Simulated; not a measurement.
**As monolayer: modes against uniaxial strain along the armchair direction, normal to a, with the width clamped**

Aim: how do the optical modes of As monolayer shift and split under this strain?

Program: an electronic-structure code. Level of theory: DFT PBE, scalar-relativistic, plane waves, PAW; PAW set soft_1. Results are calculated unless marked as measured.

This is a report of a sequence of runs, with most program output left out.

## Step 1: Starting point

The cell holds 2 atoms: 2 As. Cell: a = 3.610 Å, b = 3.610 Å, c = 26.580 Å, α = 90.0°, β = 90.0°, γ = 120.0°. Vacuum lies along c. The height across the vacuum is the one that the program set for its solve, not the one typed.

## Step 2: Bringing the structure to rest

The cell and atoms are relaxed, since residual forces and stress would shift the frequencies. The program lengthens the typed cell of 20.0 Å along the normal to 26.6 Å, as its cut-off of the electrostatics needs, and moves no atom.

input.yaml

```yaml
crystal:
  lattice:
    - [3.61, 0.0, 0.0]
    - [-1.805, 3.12635, 0.0]
    - [0.0, 0.0, 20.0]
  atoms:
    - { symbol: As, position: [0.333333, 0.666667, 0.53475] }
    - { symbol: As, position: [0.666667, 0.333333, 0.46525] }
  periodic: [true, true, false]
kpoints:
  mp_grid: { grid: [9, 9, 1] }
hamiltonian:
  xc: pbe
  pseudopotentials: { kind: paw, paw: { folder: soft_1 } }
scf:
  occupations: { method: gaussian, width: 0.02 }
output:
  forces: true
  stress: true
  eigenvalues: true
relax:
  adjacent_minimum: "off"
  f_tol: 0.005
  max_steps: 80
  cell: { stress_2d_tol: 0.02 }
```

Command:

```bash
dft run input.yaml --threads 4 --pin off --max-ram 16384MiB --backend cpu --events-out ev --progress --plain --runs-dir out
```

It took 4.9 s on 4 threads of Intel Xeon Platinum 8488C (Sapphire Rapids), shared host; peak memory 0.64 GiB; 17 s of CPU time.

Relaxation path:

| step | energy less that of the first step (eV) | largest force component (eV/Å) | volume (Å³) |
| --- | --- | --- | --- |
| 1 | 0.0000 | 0.0038 | 299.99 |
| 2 | -0.0001 | 0.0097 | 299.52 |
| 3 | 0.0001 | 0.0606 | 299.11 |
| 4 | -0.0001 | 0.0001 | 299.36 |
| 5* | 0.0000 | 0.0000 | 299.36 |

Relaxation steps marked * repeat the geometry before them on a plane-wave basis chosen anew for their cell, so energy and pressure can jump there. Relaxation step 3 was tried and not accepted.

The run keeps the 12 symmetry operations that it works with, so distortions that break them were not tested.

| cell as run | before | after | change |
| --- | --- | --- | --- |
| a (Å) | 3.610 | 3.606 | -0.1 % |
| b (Å) | 3.610 | 3.606 | -0.1 % |

The relaxed structure:

```
As
1.0
     3.60624    0.00000    0.00000
    -1.80312    3.12309    0.00000
     0.00000    0.00000   26.58000
As
2
Direct
  0.33333 0.66667 0.40238
  0.66667 0.33333 0.35006
```

Numbers from this step:

```
gap on the k-mesh : 1.635 eV
area per atom     : 5.631 Å²
```

The cell shrank by 0.1 % in its periodic edges.

## Step 3: Tight relaxation

Phonons need small forces and stress, so the relaxation is finished with tight tolerances on 9×9×1 k points.

input.yaml, the sections that differ from step 2:

```yaml
crystal:
  lattice:
    - [3.60623874, 0.0, 0.0]
    - [-1.80311937, 3.1230943609, 0.0]
    - [0.0, 0.0, 26.58]
  atoms:
    - { symbol: As, position: [0.3333333333, 0.6666666667, 0.402383496] }
    - { symbol: As, position: [0.6666666667, 0.3333333333, 0.3500619517] }
  periodic: [true, true, false]
scf:
  occupations: { method: fixed }
relax:
  adjacent_minimum: "off"
  f_tol: 0.001
  max_steps: 60
  cell: { stress_2d_tol: 0.002 }
# kpoints, hamiltonian, output: as in step 2
```

It took 2.1 s on 4 threads; peak memory 0.63 GiB.

Little changed from the start: no atom moved by 0.005 Å and no cell edge by 0.1 %.

The largest force component left is 0.048 meV/Å, within the tolerances set.

## Step 4: Modes at rest

Phonons follow from the second derivative of the energy, found here by linear response.

The modes at rest are the reference of the series.

Changes to input.yaml since step 3:

```diff
@@ -17,9 +17,4 @@
 output:
-  forces: true
-  stress: true
   eigenvalues: true
-relax:
-  adjacent_minimum: "off"
-  f_tol: 0.001
-  max_steps: 60
-  cell: { stress_2d_tol: 0.002 }
+phonons:
+  method: dfpt
```

Elapsed: 15 s, on 4 threads; peak memory 0.99 GiB.

This step gave:

| Item | Value |
| --- | --- |
| sum-rule residual before enforcement | 8.56e-5 eV/Å² |
| point group | -3m |
| highest optical mode at the zone centre (no LO-TO term) | 302.7 cm⁻¹ |
| lowest optical zone-centre mode | 235.7 cm⁻¹ |

Patterns of degenerate modes are one choice out of their space. Modes at Γ:

| mode | frequency (cm⁻¹) | symmetry |
| --- | --- | --- |
| 1 | 0.0 | acoustic |
| 2 | 0.0 | acoustic |
| 3 | 0.0 | acoustic |
| 4 | 235.7 | Eg |
| 5 | 235.7 | Eg |
| 6 | 302.7 | A1g |

Displacements in mode 5 (235.7 cm⁻¹), the largest set to 1:
```
As1  0.21  1.00  0.00
As2 -0.21 -1.00  0.00
```

Displacements in mode 6 (302.7 cm⁻¹), the largest set to 1:
```
As1  0.00  0.00 -1.00
As2  0.00  0.00  1.00
```

Before it was imposed, the acoustic sum rule was missed by 8.6e-5 eV/Å². Small misses are needed for a sound result but don't prove that mesh and cutoff are converged. The lowest optical mode is real, 236 cm⁻¹.

## Step 5: A member of the series: uniaxial strain of +5 % along the armchair direction, normal to a, with the width clamped

The cell takes a uniaxial strain of +5 % along the armchair direction, normal to a, with the width clamped. The cell is held, and the atoms relax in it.

input.yaml, the sections that differ from step 4:

```yaml
crystal:
  lattice:
    - [3.60623874, 0.0, 0.0]
    - [-1.80311937, 3.2792490789, 0.0]
    - [0.0, 0.0, 26.58]
  atoms:
    - { symbol: As, position: [0.3343549064, 0.6687098128, 0.4020240268] }
    - { symbol: As, position: [0.6656450936, 0.3312901872, 0.3504214209] }
  periodic: [true, true, false]
output:
  forces: true
  stress: true
  eigenvalues: true
relax:
  adjacent_minimum: "off"
  f_tol: 0.001
  max_steps: 60
# kpoints, hamiltonian, scf: as in step 4
# phonons: removed
```

The job ended after 6.1 s (4 threads; peak memory 0.66 GiB; 22 s of CPU time).

Hardly anything moved in the relaxation; the energy changed by under 0.2 meV an atom.

Numbers from this step:

- gap on the k-mesh: 1.478 eV
- area per atom: 5.913 Å²

The largest force component left is 0.25 meV/Å.

## Step 6: Zone-centre modes of the member: uniaxial strain of +5 % along the armchair direction, normal to a, with the width clamped

The zone-centre modes follow for uniaxial strain of +5 % along the armchair direction, normal to a, with the width clamped.

input.yaml, the sections that differ from step 5:

```yaml
crystal:
  lattice:
    - [3.60623874, 0.0, 0.0]
    - [-1.80311937, 3.2792490789, 0.0]
    - [0.0, 0.0, 26.58]
  atoms:
    - { symbol: As, position: [0.3345098214, 0.6690196429, 0.4019351785] }
    - { symbol: As, position: [0.6654901786, 0.3309803571, 0.3505102692] }
  periodic: [true, true, false]
output:
  eigenvalues: true
phonons:
  method: dfpt
# kpoints, hamiltonian, scf: as in step 5
# relax: removed
```

Run time: 19 s. Hardware: 4 threads; peak memory 1 GiB; 70 s of CPU time.

This step gave:

```
sum-rule residual before enforcement                    : 2.41e-5 eV/Å²
point group                                             : 2/m
highest optical mode at the zone centre (no LO-TO term) : 293.3 cm⁻¹
lowest optical zone-centre mode                         : 219.9 cm⁻¹
```

Patterns of degenerate modes are one choice out of their space. Modes at Γ:

| mode | frequency (cm⁻¹) | symmetry |
| --- | --- | --- |
| 1 | 0.0 | acoustic |
| 2 | 0.0 | acoustic |
| 3 | 0.0 | acoustic |
| 4 | 219.9 | Ag |
| 5 | 231.8 | Bg |
| 6 | 293.3 | Ag |

Displacements in mode 4 (219.9 cm⁻¹), the largest set to 1:
```
As1  0.00  1.00 -0.08
As2  0.00 -1.00  0.08
```

Displacements in mode 5 (231.8 cm⁻¹), the largest set to 1:
```
As1  1.00  0.00  0.00
As2 -1.00  0.00  0.00
```

The lowest optical mode is real, 220 cm⁻¹, and the highest lies at 293.3 cm⁻¹.

Between step 4 and this run (strain 5 %) the value for the highest optical mode at the zone centre (no LO-TO term) moves from 303 cm⁻¹ to 293 cm⁻¹ (-3 %).

## Step 7: Relaxation of a member: uniaxial strain of -3 % along the armchair direction, normal to a, with the width clamped

The cell takes a uniaxial strain of -3 % along the armchair direction, normal to a, with the width clamped. The cell is held, and the atoms relax in it.

input.yaml, the sections that differ from step 6:

```yaml
crystal:
  lattice:
    - [3.60623874, 0.0, 0.0]
    - [-1.80311937, 3.0294015301, 0.0]
    - [0.0, 0.0, 26.58]
  atoms:
    - { symbol: As, position: [0.3325995706, 0.6651991412, 0.4025656347] }
    - { symbol: As, position: [0.6674004294, 0.3348008588, 0.349879813] }
  periodic: [true, true, false]
output:
  forces: true
  stress: true
  eigenvalues: true
relax:
  adjacent_minimum: "off"
  f_tol: 0.001
  max_steps: 60
# kpoints, hamiltonian, scf: as in step 6
# phonons: removed
```

It took 7 s on 4 threads; peak memory 0.64 GiB.

Hardly anything moved in the relaxation; the energy changed by under 0.2 meV an atom.

Numbers from this step:

- gap on the k-mesh: 1.187 eV
- area per atom: 5.462 Å²

The largest force component left is 0.015 meV/Å.

## Step 8: Modes of this member: uniaxial strain of -3 % along the armchair direction, normal to a, with the width clamped

The zone-centre modes follow for uniaxial strain of -3 % along the armchair direction, normal to a, with the width clamped.

input.yaml, the sections that differ from step 7:

```yaml
crystal:
  lattice:
    - [3.60623874, 0.0, 0.0]
    - [-1.80311937, 3.0294015301, 0.0]
    - [0.0, 0.0, 26.58]
  atoms:
    - { symbol: As, position: [0.3321760964, 0.6643521928, 0.4026572827] }
    - { symbol: As, position: [0.6678239036, 0.3356478072, 0.349788165] }
  periodic: [true, true, false]
output:
  eigenvalues: true
phonons:
  method: dfpt
# kpoints, hamiltonian, scf: as in step 7
# relax: removed
```

The job ended after 16 s (4 threads; peak memory 1 GiB).

Numbers from this step:

* sum-rule residual before enforcement: 1.37e-4 eV/Å²
* highest optical mode at the zone centre (no LO-TO term): 308.5 cm⁻¹
* lowest optical zone-centre mode: 237.5 cm⁻¹

Patterns of degenerate modes are one choice out of their space. Modes at Γ:

| mode | frequency (cm⁻¹) | symmetry |
| --- | --- | --- |
| 1 | 0.0 | acoustic |
| 2 | 0.0 | acoustic |
| 3 | 0.0 | acoustic |
| 4 | 237.5 | Bg |
| 5 | 243.1 | Ag |
| 6 | 308.5 | Ag |

The lowest optical mode is real, 238 cm⁻¹, and the highest lies at 308.5 cm⁻¹.

## Step 9: The series together

The members are set side by side, also those not shown above.

Energies are extrapolated to zero smearing, and E0 is that at rest; the cell is clamped and the atoms are relaxed. State of the crystal along the series:

| strain (%) | E - E0 (meV/atom) | gap on mesh (eV) |
| --- | --- | --- |
| -3 | 8.738 | 1.187 |
| -2 | 3.809 | 1.341 |
| -1 | 0.9329 | 1.491 |
| 0 | 0 | 1.635 |
| 1 | 0.9009 | 1.617 |
| 2 | 3.536 | 1.598 |
| 3 | 7.804 | 1.579 |
| 4 | 13.61 | 1.56 |
| 5 | 20.86 | 1.478 |

Optical modes are counted from below at rest and tracked from member to member by their patterns, and modes that stay within 0.3 cm⁻¹ of each other stand once; labels, where given, are those at rest, then, where named, those of the strained cell; the cell is clamped and the atoms are relaxed. Optical modes along the series:

| strain (%) | optical mode 1 Eg to Ag single part (cm⁻¹) | optical mode 2 Eg to Bg single part (cm⁻¹) | optical mode 3 A1g to Ag (cm⁻¹) |
| --- | --- | --- | --- |
| -3 | 243.1 | 237.5 | 308.5 |
| -2 | 240.8 | 236.9 | 306.5 |
| -1 | 238.3 | 236.3 | 304.6 |
| 0 | 235.7 | 235.7 | 302.7 |
| 1 | 232.8 | 235 | 300.8 |
| 2 | 229.8 | 234.2 | 298.9 |
| 3 | 226.7 | 233.5 | 297 |
| 4 | 223.3 | 232.7 | 295.2 |
| 5 | 219.9 | 231.8 | 293.3 |

Value and slope at zero strain of a cubic (a lower polynomial where under five rows exist) through the rows within 2 % of rest. Slopes at rest:

| mode | frequency (cm⁻¹) | shift per percent of strain (cm⁻¹) |
| --- | --- | --- |
| optical mode 1 Eg to Ag single part | 235.7 | -2.76 |
| optical mode 2 Eg to Bg single part | 235.7 | -0.67 |
| optical mode 3 A1g to Ag | 302.7 | -1.9 |

## Step 10: Summary of results

```
members                                                          : 9
highest optical mode at the zone centre (no LO-TO term), at rest : 302.7 cm⁻¹
optical mode 1 Eg to Ag single part, shift per percent           : -2.76 cm⁻¹
optical mode 2 Eg to Bg single part, shift per percent           : -0.67 cm⁻¹
optical mode 3 A1g to Ag, shift per percent                      : -1.90 cm⁻¹
```

The strain lowers the symmetry: the level at 235.7 cm⁻¹ splits, into 219.9 and 231.8 cm⁻¹ at +5 %. The fastest shift in the table of slopes is -2.8 cm⁻¹ for each percent (optical mode 1 Eg to Ag single part). The width is clamped, so the contraction across the strain that a free sheet shows is left out. These are harmonic frequencies at zero temperature: anharmonic shifts, linewidths and thermal expansion are left out. The starting cell was built on a prototype and not taken from a measurement. Only the zone centre was solved, so an instability at another wavevector cannot show here. In a sheet the LO-TO splitting vanishes at the zone centre, so no such term is missing here.

[Logs are printed without paths, hosts, clocks, repeated set-up lines and the standing remarks that a program may print on its own settings, such as how far it seeks lower states.]

[Hosts, paths, dates, database ids (printed as entryN), source tags and the programs' standing remarks are cut or masked in the printed files.]
